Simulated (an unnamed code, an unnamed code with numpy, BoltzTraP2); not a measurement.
# KAgBr2 (invented, CuAu-ordered zincblende type): deformation potentials from strained cells, part 2 of 2

Wanted: volume and shear deformation potentials of KAgBr2 (invented, CuAu-ordered zincblende type), with elastic constants from the same runs. The cell was relaxed beforehand at this level; its volume lies 2.2 % over that of the starting entry.

unnamed code; DFT PBE, scalar-relativistic, plane waves, PAW.

So far. Step 5 (Strained cell: uniform, -0.5 %): The pressure is 0.26 GPa.

## Step 8: Strained cell: along z, +0.5 % (continued)

From the run's Fermi level; bands 1 to 21 are filled. Levels at the listed points:

```csv
k1,k2,k3,band 19 (eV),band 20 (eV),band 21 (eV),band 22 (eV),band 23 (eV),band 24 (eV)
0,0,0,-1.252,-1.252,-1.214,1.131,3.64,4.596
-0.1519,-0.1519,0,-1.623,-1.559,-1.068,1.828,4.096,4.831
-0.1519,0.1519,0,-1.623,-1.559,-1.068,1.828,4.096,4.831
```

## Step 9: Strained cell: along z, -0.5 %

The opposite sign, so that central differences cancel the even orders.

The cell differs from the one that the last finished run ended in (c 6.505 → 6.440 Å).

input.yaml reads:

```yaml
crystal:
  lattice:
    - [4.9458713143, 0.0, 0.0]
    - [0.0, 4.9458713143, 0.0]
    - [0.0, 0.0, 6.4397945641]
  atoms:
    - { symbol: K, position: [0.0, 0.0, 0.0] }
    - { symbol: Ag, position: [0.5, 0.5, 0.5] }
    - { symbol: Br, position: [0.0, 0.5, 0.3096378919] }
    - { symbol: Br, position: [0.5, 0.0, 0.6903621081] }
kpoints:
  mp_grid: { grid: [4, 4, 4] }
hamiltonian:
  xc: pbe
scf:
  occupations: { method: gaussian, width: 0.01 }
  n_extra_bands: 7
output:
  forces: true
  stress: true
  eigenvalues: true
  eigenstates:
    kpoints:
      - [0.0, 0.0, 0.0]
      - [-0.151908382, -0.151908382, 0.0]
      - [-0.151908382, 0.151908382, 0.0]
  write_potential: true
  volumetric_format: npy
relax:
  adjacent_minimum: "off"
  f_tol: 0.002
  max_steps: 30
```

Started as:

```console
$ dft run input.yaml --threads 2 --pin off --max-ram 5120MiB --backend cpu --events-out ev --progress --plain --runs-dir out
```

Numbers of over 12 decimals in the logs are rounded to 6 here.

Output:

```text
[...]
Crystal: 4 atoms, lattice volume = 157.528 Å³
Basis set: ecut = 420 eV, 3105 PW (Γ), exchange–correlation on 72×72×90 points (8 copies of the dense FFT grid, shifted against one another)
Bands: 28, of which v1, the nominal top of the filled ones, is band 21 counted from 1 (20 counted from 0)
Symmetry: 8 space group operations
[...]
k-point 17: bands = [... 17 lower, 0.2937, 0.5307, 1.0436, 1.2634, 7.5500, 7.5500, 7.6097, 7.8640, ... 3 higher]
--- Relaxed structure (2 steps of the walk, 2 accepted, 0 SCFs on fresh bases) ---
  F+E_penalty+E_count = -14698.72095864 eV   max|allowed force component| = 9.078e-4 eV/Å
  atoms:
    - { symbol: K, position: [0, 0.0, 0.0] }
    - { symbol: Ag, position: [0.5, 0.5, 0.5] }
    - { symbol: Br, position: [0, 0.5, 0.309857] }
    - { symbol: Br, position: [0.5, 0.0, 0.690143] }
[key lines of the parts left out:]
SCF converged after 5 iterations
Free energy (F): -14698.720959 eV
Fermi energy:    2.859567 eV
P = ⅓ Tr σ = 0.0766 GPa (0.766 kbar)
```

It took 2.4 s on 2 threads of AMD EPYC 9R45, shared host; peak memory 0.48 GiB.

From the run's Fermi level; bands 1 to 21 are filled. Levels at the listed points:

| k1 | k2 | k3 | band 19 (eV) | band 20 (eV) | band 21 (eV) | band 22 (eV) | band 23 (eV) | band 24 (eV) |
| --- | --- | --- | --- | --- | --- | --- | --- | --- |
| 0 | 0 | 0 | -1.264 | -1.264 | -1.221 | 1.126 | 3.636 | 4.582 |
| -0.1519 | -0.1519 | 0 | -1.64 | -1.576 | -1.066 | 1.828 | 4.089 | 4.843 |
| -0.1519 | 0.1519 | 0 | -1.64 | -1.576 | -1.066 | 1.828 | 4.089 | 4.843 |

## Step 10: Deformation potentials

Levels of different cells share no zero. Differences between bands need none; single edges are taken against the potential at the nuclei and a deep semicore band.

This step: DFT PBE, scalar-relativistic, plane waves, PAW (unnamed code with numpy post-processing).

This step gave:

```
modulus for uniform scaling (Voigt)     : 16.5 GPa
conduction volume potential             : -1.79 eV, from the deepest semicore band
valence volume potential                : -1.474 eV, from the deepest semicore band
longitudinal constants                  : 24.3, 24.3, 14.2 GPa, along x, y and z of the run's Cartesian frame, ions relaxed
effective acoustic potentials           : 1.71, 1.68 eV, electrons and holes, as the scattering model takes them: the volume part, with a shear part where a uniaxial potential or b and d were obtained; below cubic symmetry the r.m.s. over the strain directions that were run, each counted once
bulk modulus                            : 13.9 GPa
volume deformation potential of the gap : -0.316 eV, dE_gap/dlnV
pressure coefficient of the gap         : -85.5 meV/GPa
```

Central differences at +-0.005; hydro per unit volume strain; mean over a degenerate set; potential at the nuclei: smooth potential under a Gaussian of 0.2 Å, mean over atoms; neither reference gives absolute potentials. Deformation, by row:

| strain | band | point | kx (Å⁻¹) | ky (Å⁻¹) | kz (Å⁻¹) | dE/d(strain), from the electrostatic potential at the nuclei (eV) | the same from the deepest semicore band (eV) | lowest branch less the mean (eV) | highest branch less the mean (eV) |
| --- | --- | --- | --- | --- | --- | --- | --- | --- | --- |
| hydro | conduction | Γ | 0 | 0 | 0 | -1.318 | -1.79 | - | - |
| hydro | valence | Γ-M 0.30 | -0.193 | -0.193 | 0 | -1.002 | -1.474 | - | - |
| xx | conduction | Γ | 0 | 0 | 0 | -1.773 | -1.943 | - | - |
| xx | valence | Γ-M 0.30 | -0.193 | -0.193 | 0 | -0.85 | -1.021 | - | - |
| zz | conduction | Γ | 0 | 0 | 0 | -0.274 | -1.431 | - | - |
| zz | valence | Γ-M 0.30 | -0.193 | -0.193 | 0 | -0.984 | -2.142 | - | - |

One per cent more volume, by uniform scaling, moves the gap of 2.20 eV by -3 meV.

## Step 11: Results

- modulus for uniform scaling (Voigt): 16.5 GPa
- conduction volume potential: -1.79 eV, from the deepest semicore band
- valence volume potential: -1.474 eV, from the deepest semicore band
- longitudinal constants: 24.3, 24.3, 14.2 GPa, along x, y and z of the run's Cartesian frame, ions relaxed
- effective acoustic potentials: 1.71, 1.68 eV, electrons and holes, as the scattering model takes them: the volume part, with a shear part where a uniaxial potential or b and d were obtained; below cubic symmetry the r.m.s. over the strain directions that were run, each counted once
- bulk modulus: 13.9 GPa
- volume deformation potential of the gap: -0.316 eV, dE_gap/dlnV
- pressure coefficient of the gap: -85.5 meV/GPa

What this shows: The gap changes by -0.32 eV per unit of uniform volume strain, and by -86 meV per GPa of hydrostatic pressure. Uniform shrinking of the cell opens the gap. Pressure strains the axes unevenly, so the pressure coefficient follows from the strain along each axis and is not the volume potential over the bulk modulus. Differences between bands need no reference. Shifts of a single edge depend on the reference, and neither one used here is absolute. Spin–orbit coupling is left out, which can shift and split bands of the heavier elements. The structure was built on a prototype and is not known to exist; its stability against other structures was not tested. Below cubic symmetry pressure strains the axes unequally, so the pressure coefficient is built from the potentials along the axes and differs from −a/B.

[Launcher and loader lines and one remark on files are left out of these logs.]

[Logs are printed without paths, hosts, clocks, repeated set-up lines and the standing remarks that a program may print on its own settings, such as how far it seeks lower states.]

[Hosts, paths, dates, database ids (printed as entryN), source tags and the programs' standing remarks are cut or masked in the printed files.]
